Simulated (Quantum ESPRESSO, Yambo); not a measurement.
# A GW chain in Yambo: WS2 (2H monolayer), part 3 of 3

How does a plane-wave GW calculation on WS2 (2H monolayer) run from the first input to the gap?

Quantum ESPRESSO 7.5 and Yambo 5.3.0; PBE and many-body steps on it, plane waves. Known limits of the many-body steps: not at the basis limit; no spin-orbit coupling.

So far. Step 3 (Bands along the symmetry lines): The gap is 1.811 eV, as in the run before at this level. Step 4 (Empty states on the mesh, 9×9×1 mesh, 109 bands): On this mesh the gap is 1.811 eV.

## Step 6: Screening and self-energy, 9×9×1 mesh, 109 bands, screening to 129.3 eV

G0W0 replaces the xc potential by the self-energy, built once from these orbitals. Only a window of levels is corrected, while the sums run over the empty bands that the input names.

This step: G0W0 on PBE, plane waves, norm-conserving pseudopotentials.

Contents of gw1.in:

```
HF_and_locXC
gw0
dyson
ppa
em1d
rim_cut
rim_w
RandQpts= 3000000
RandGvec= 100 RL
CUTGeo= "slab z"
RandGvecW= 9 RL
EXXRLvcs= 62 Ry
VXCRLvcs= 248 Ry
Chimod= "HARTREE"
% BndsRnXp
 1 | 109 |
%
NGsBlkXp= 9.5 Ry
% LongDrXp
 1 | 1 | 0 |
%
% GbndRnge
 1 | 109 |
%
DysSolver= "n"
ExtendOut
PPAPntXp= 27.21138 eV
% QPkrange
 12 | 12 | 12 | 15 |
 1 | 1 | 12 | 15 |
%
```

Started as:

```sh
OMP_NUM_THREADS=2 mpirun -n 8 yambo -F gw1.in -J gw1 -C gw1 > gw1.log
```

What it wrote:

```text
 Yambo, version 5.3.0

 [02] CORE Variables Setup
 =========================

  [... cell, symmetries and grids as in the set-up ...]

  [02.05] Energies & Occupations
  ==============================

  [X] === General ===
  [X] Electronic Temperature                        :  0.000000  0.000000 [eV K]
  [X] Bosonic    Temperature                        :  0.000000  0.000000 [eV K]
  [X] Finite Temperature mode                       : no
  [X] El. density                                   :  0.18475E+24 [cm-3]
  [X] Fermi Level                                   :  0.647897 [eV]

  [X] === Gaps and Widths ===
  [X] Conduction Band Min                           :  1.811259 [eV]
  [X] Valence Band Max                              :  0.000000 [eV]
  [X] Filled Bands                                  :  13
  [X] Empty Bands                                   :   14  109
  [X] Direct Gap                                    :  1.811259 [eV]
  [X] Direct Gap localized at k                     :  12
  [X] Indirect Gap                                  :  1.811259 [eV]
  [X] Indirect Gap between kpts                     :  12  12
  [X] Last valence band width                       :  1.187908 [eV]
  [X] 1st conduction band width                     :  1.058887 [eV]

 [03] Transferred momenta grid and indexing
 ==========================================

 IBZ Q-points                                      :  12
 BZ  Q-points                                      :   81

 K/Q-points units:
 rlu = crystal or reduced units; cc = cartesian coordinates; iku = interal k-units

 Q [ 1]         [rlu]:  0.000000  0.000000  0.000000
 Q [ 2]         [rlu]: -0.48543E-17  0.11111       0.0000
 Q [ 3]         [rlu]: -0.97086E-17  0.22222       0.0000
 Q [ 4]         [rlu]: -0.14563E-16  0.33333       0.0000
 Q [ 5]         [rlu]: -0.19417E-16  0.44444       0.0000
 Q [ 6]         [rlu]:  0.111111  0.111111  0.000000
 Q [ 7]         [rlu]:  0.111111  0.222222  0.000000
 Q [ 8]         [rlu]:  0.111111  0.333333  0.000000
 Q [ 9]         [rlu]:  0.111111  0.444444  0.000000
 Q [10]         [rlu]:  0.222222  0.222222  0.000000
 Q [11]         [rlu]:  0.222222  0.333333  0.000000
 Q [12]         [rlu]:  0.333333  0.333333  0.000000

 [04] Coloumb potential Random Integration (RIM)
 ===============================================

 Performing RIM of v_slab

  [04.01] RIM initialization
  ==========================

  * Diagonal components only detected *

  8 x (sBL volume)        :  0.025796 [a.u.]
  sBZ random points       :  3000000
  Points outside the sBZ  :  24000829
  RL volume               :  0.261184 [a.u.]
  Integrated volume       :  0.261175 [a.u.]

  [04.02] RIM integrals
  =====================

  Gamma point sphere radius             :  0.031430 [a.u.]
  Points outside the sphere             :  2398884
  [Int_sBZ(q=0) 1/q^2]*(Vol_sBZ)^(-1/3) =:  7.374425
                                 should be <:  7.795600

  Summary of Coulomb integrals for non-metallic bands |Q|[au] RIM/Bare

  Q [1] 0.100000E-4 0.945973 * Q [2] 0.133855 0.949814
  Q [6] 0.231844 1.008573 * Q [3] 0.267710 1.013377
  Q [7] 0.354148 1.014345 * Q [4] 0.401566 1.012860
  Q [10] 0.463688 1.010563 * Q [8] 0.482622 1.009960
  Q [5] 0.535421 1.008387 * Q [11] 0.583461 1.007140
  Q [9] 0.613402 1.006517 * Q [12] 0.695532 1.005079
  Non-periodic chartesian directions : none
  Optical renormalization            :  30.23562 [au]
  Polarizability dimension           : length

 [05] Coloumb potential CutOffslab
 =================================

 Cut directionsZ
 Slab Cutoff:Z
 Symmetry test passed : yes

 [06] Dipoles
 ============

  [06.01] Setup: observables and procedures
  =========================================

  [WARNING] [x,Vnl] slows the Dipoles computation. To neglect it rename the ns.kb_pp file

 [07] Dynamic Dielectric Matrix (PPA)
 ====================================

 [SLK-Inversion]  Pools        :  2
 [SLK-Inversion]  BLACS grid   :  2  2

 [WR./gw1//ndb.pp]---------------------------------------------------------------
  Brillouin Zone Q/K grids (IBZ/BZ)                :   12   81   12   81
  RL vectors                                       :   9989 [WF]
  Coulomb cutoff potential                         : slab z
  Electronic Temperature                           :  0.000000 [K]
  Bosonic    Temperature                           :  0.000000 [K]
  PPA    diel. fun.  energies                      : Perdew, Burke & Ernzerhof(X)+Perdew, Burke & Ernzerhof(C)
  wavefunctions                                    : Perdew, Burke & Ernzerhof(X)+Perdew, Burke & Ernzerhof(C)
  Global Gauge                                     : length
  X matrix size                                    :   469
  X band range                                     :    1  109
  X e/h energy range                               : -1.000000 -1.000000 [eV]
  X Time ordering                                  : R
  X Hxc Kernel                                     : HARTREE
  X Drude frequency                                :  0.000000  0.000000
  X poles                                          :  100.0000 [o/o]
  RL vectors in the sum                            :   9989
  [r,Vnl] included                                 : yes
  Field direction                                  :  0.707107E-5  0.707107E-5   0.00000
  BZ energy Double Grid                            : no
  BZ energy DbGd points                            : 0
  BZ Q point size factor                           : -1.000000
  X Optical Averaged directions                    : none

 [08] Local Exchange-Correlation + Non-Local Fock
 ================================================

 [VXC] Plane waves :   62407
 [EXS] Plane waves :   7845

 QP @ state[ 1 ] K range:  1  1
 QP @ state[ 1 ] b range:  12  15
 QP @ state[ 2 ] K range:  12  12
 QP @ state[ 2 ] b range:  12  15

 [xc] Functional : Perdew, Burke & Ernzerhof(X)+Perdew, Burke & Ernzerhof(C)
 [xc] LIBXC used to calculate xc functional
  PP Number of Atomic Species                      :  2
  NLCC RL compoments                               :   62407
  PP Number of Atomic Species                      :  2
  NLCC RL compoments                               :   62407

 [xc] E_xc :  -12.19807 [Ha]
      E_xc :  -24.39614 [Ry]

  Local XC kind (lXC) : Perdew, Burke & Ernzerhof(X)+Perdew, Burke & Ernzerhof(C)
  Non-Local XC kind (nlXC) : Hartree-Fock

  Corrections @ K [1] :  [eV]
 <12|nlXC|12> = -17.25804  0.14083E-17 <12|lXC|12> = -15.38880 -0.75527E-15
 <13|nlXC|13> = -15.29610  0.38272E-17 <13|lXC|13> = -14.44352  0.47204E-16
 <14|nlXC|14> = -10.50593 -0.92667E-18 <14|lXC|14> = -15.14422  0.18882E-15
 <15|nlXC|15> = -10.50593  0.34908E-17 <15|lXC|15> = -15.14422 -0.27301E-32

  Corrections @ K [12] :  [eV]
 <12|nlXC|12> = -17.31958 -0.28524E-17 <12|lXC|12> = -14.09718 -0.94408E-16
 <13|nlXC|13> = -15.61254  0.71347E-17 <13|lXC|13> = -15.21875 -0.18882E-15
 <14|nlXC|14> = -12.09123 -0.13312E-17 <14|lXC|14> = -16.30594 -0.94408E-16
 <15|nlXC|15> = -9.213629  0.14566E-17 <15|lXC|15> = -14.23274  0.11555E-29

  [08.01] Hartree-Fock occupations report
  =======================================

  [Hartree-Fock] === General ===
  [Hartree-Fock] Electronic Temperature             :  0.000000  0.000000 [eV K]
  [Hartree-Fock] Bosonic    Temperature             :  0.000000  0.000000 [eV K]
  [Hartree-Fock] Finite Temperature mode            : no
  [Hartree-Fock] El. density                        :  0.18475E+24 [cm-3]
  [Hartree-Fock] Fermi Level                        :  0.647897 [eV]

  [Hartree-Fock] === Gaps and Widths ===
  [Hartree-Fock] Conduction Band Min                :  2.095876 [eV]
  [Hartree-Fock] Valence Band Max                   : -0.156993 [eV]
  [Hartree-Fock] Filled Bands                       :  13
  [Hartree-Fock] Empty Bands                        :   14  109
  [Hartree-Fock] Direct Gap                         :  2.707808 [eV]
  [Hartree-Fock] Direct Gap localized at k          :  11
  [Hartree-Fock] Indirect Gap                       :  2.252869 [eV]
  [Hartree-Fock] Indirect Gap between kpts          :   2   7
  [Hartree-Fock] Last valence band width            :  1.030914 [eV]
  [Hartree-Fock] 1st conduction band width          :  5.412562 [eV]

 [09] Dyson equation: Newton solver
 ==================================

  [09.01] RIM-W interpolation
  ===========================

  [WARNING] RIM-W works only for 2D semiconductors with slab cutoff
  Found compatible q grid: 2D
  q_min[ 1 ]:  0.11111      0.23790E-11   0.0000     [rlu]
   0.111111  0.055556  0.000000 [iku]
  q_min[ 2 ]:  0.48543E-17  0.11111       0.0000     [rlu]
  -0.80516E-11  0.11111       0.0000     [iku]
  G-vectors :   9
  G-vectors loaded:   63
  Number of interpolated frequencies:  2

  Evaluating coefficients q = 0
  Evaluating coefficients q = 0

  [09.02] RIM-W integrals
  =======================

  8 x (sBL volume)        :  0.025796 [a.u.]
  sBZ random points       :  3000000
  Points outside the sBZ  :  24000829
  RL volume               :  0.261184 [a.u.]
  Integrated volume       :  0.261175 [a.u.]

  [09.03] RIM integrals
  =====================

  Comparison between head Wc = W - v averages: < Wc > [au] RIM-W/RIM

   < -Wc [Q = 1] > 0.278186E-1 0.392809E-4 * < -Wc [Q = 2] > 0.005192 0.005073
   < -Wc [Q = 3] > 0.001077 0.001061 * < -Wc [Q = 4] > 0.390071E-3 0.386669E-3
   < -Wc [Q = 5] > 0.183750E-3 0.182721E-3 * < -Wc [Q = 6] > 0.001525 0.001497
   < -Wc [Q = 7] > 0.537737E-3 0.532361E-3 * < -Wc [Q = 8] > 0.242277E-3 0.240826E-3
   < -Wc [Q = 9] > 0.127592E-3 0.127063E-3 * < -Wc [Q = 10] > 0.269500E-3 0.267865E-3
   < -Wc [Q = 11] > 0.146684E-3 0.146097E-3 * < -Wc [Q = 12] > 0.906950E-4 0.904337E-4

  Comparison between head Wc = W - v averages: < Wc > [au] RIM-W/RIM

   < -Wc [G = 1,G`=0] > 0.278186E-1 0.392809E-4 * < -Wc [G = 2,G`=0] >-0.001383 0.000000
   < -Wc [G = 3,G`=0] >-0.001383 0.000000 * < -Wc [G = 4,G`=0] >-0.618034E-6  0.00000
   < -Wc [G = 5,G`=0] >-0.618034E-6  0.00000 * < -Wc [G = 6,G`=0] > 0.100067E-3  0.00000
   < -Wc [G = 7,G`=0] > 0.100067E-3  0.00000 * < -Wc [G = 8,G`=0] >-0.142907E-4  0.00000
   < -Wc [G = 9,G`=0] >-0.142907E-4  0.00000

 [10] G0W0 (W PPA)
 =================

 [  GW  ] Bands range     :    1  109
 [GW/PPA] G damping       :  0.100000 [eV]

 QP @ state[ 1 ] K range:  1  1
 QP @ state[ 1 ] b range:  12  15
 QP @ state[ 2 ] K range:  12  12
 QP @ state[ 2 ] b range:  12  15

  Sc/G bands                                       :    1  109
  Sc/G damping                                     :  0.100000 ev
  Sc bands terminator                              : no
  Sx RL components                                 :   7845

  QP @ state[ 1 ] K range                          :  1  1
  QP @ state[ 1 ] b range                          :  12  15
  QP @ state[ 2 ] K range                          :  12  12
  QP @ state[ 2 ] b range                          :  12  15
  GF energies kind                                 : Perdew, Burke & Ernzerhof(X)+Perdew, Burke & Ernzerhof(C)
  GF WF`s kind                                     : Perdew, Burke & Ernzerhof(X)+Perdew, Burke & Ernzerhof(C)
  Xs energies kind                                 : Perdew, Burke & Ernzerhof(X)+Perdew, Burke & Ernzerhof(C)
  Xs WF`s kind                                     : Perdew, Burke & Ernzerhof(X)+Perdew, Burke & Ernzerhof(C)

 [14] Game Over & Game summary
```

Numbers from this step:

```
G0W0 gap on the points computed              : 2.864 eV
starting gap on the mesh                     : 1.811 eV
k of the valence top                         : 0.3333, 0.3333, 0
k of the conduction bottom                   : 0.3333, 0.3333, 0
least direct G0W0 gap on the computed points : 2.864 eV
Z at the valence top                         : 0.7672
Z at the conduction bottom                   : 0.7669
```

The gap on the mesh goes from 1.81 eV to 2.86 eV, a correction of +1.05 eV.

Limits: finite bands, cutoff and mesh; no spin-orbit coupling. v1 is the top filled band, c1 the lowest empty one. The levels before and after the correction (eV, zero at the valence-band top of each column):

```tsv
	conduction bottom	valence top
Kohn-Sham	1.81	0.00
G0W0	2.86	0.00
```

```tsv
	level	energy (eV)
Kohn-Sham	(0.333 0.333 0) v2	-2.370
Kohn-Sham	(0.333 0.333 0) v1	0.000
Kohn-Sham	(0.333 0.333 0) c1	1.811
Kohn-Sham	(0.333 0.333 0) c2	3.334
G0W0	(0.333 0.333 0) v2	-2.929
G0W0	(0.333 0.333 0) v1	0.000
G0W0	(0.333 0.333 0) c1	2.864
G0W0	(0.333 0.333 0) c2	4.314
```

## Step 7: Where the time went

Times are wall times on the hardware named with each run, good to a factor of about two.

```tsv
step	time	memory (GiB)
ground state	4.9 s	1.0
bands along the symmetry lines	2.5 s	1.2
empty states on the mesh	6.9 s	1.0
```

## Step 8: Results

```yaml
pbe_gap: 1.81 eV, direct
g0w0_gap_on_the_mesh: 2.86 eV
gw_settings: 9×9×1 mesh, 109 bands, screening to 129.3 eV, Godby-Needs plasmon pole
known_limits: not at the basis limit; no spin-orbit coupling
```

G0W0 moves the gap on the mesh from 1.81 eV to 2.86 eV (+1.05 eV), with Z of 0.77 and 0.77 at the edges. Only 2 of the mesh's irreducible points were corrected, so a valley elsewhere could overtake. The dearest step here is «screening and self-energy». Against experiment, by G0W0@PBE: the direct gap of 2.86 eV lies +0.63 eV from the measured 2.238 ± 0.003 eV (electronic, 4 K, encapsulated, 2019); the gap of 2.86 eV lies +0.59 eV from the measured 2.27 eV (electronic, 70 K, on fused silica, 2017); the gap of 2.86 eV lies +0.72 eV from the measured 2.14 eV (transport, 240 K, 2014); the direct gap of 2.86 eV lies +0.86 eV from the measured 2 eV (exciton, on Al2O3, 2016); the direct gap of 2.86 eV lies +0.89 eV from the measured 1.97 eV (exciton, 2020). An exciton line or allowed optical edge lies below the quasiparticle gap by the binding energy; a forbidden edge can push the onset above it. The computed sheet is free-standing; a substrate or cover screens it further and lowers both gap and binding, while the exciton line moves little. The calculation has static nuclei and no excitons; a measured gap holds zero-point and thermal motion, which mostly lowers it. A miss this large is more than these effects usually give: the weak screening of a free sheet binds excitons tightly, and optical edges lie far under the quasiparticle gap. With atoms this heavy the missing spin-orbit coupling can matter too. Bands and cutoff are finite, so the gap is not at the basis limit. The miss can reach some tenths of an eV and take either sign; the mesh is an error of its own. In the G0W0 run levels were corrected at 2 k points alone, so a gap called «on the mesh» is the least over those, and an edge elsewhere would be missed.

[Paths, hosts, dates, memory and timing lines, banners, echoed tables and standing remarks are left out of the program output.]

[Logs are printed without paths, hosts, clocks, repeated set-up lines and the standing remarks that a program may print on its own settings, such as how far it seeks lower states.]

[Runs of the session that timed out or met a known fault of the program may be left out.]

[Hosts, paths, dates, database ids (printed as entryN), source tags and the programs' standing remarks are cut or masked in the printed files.]
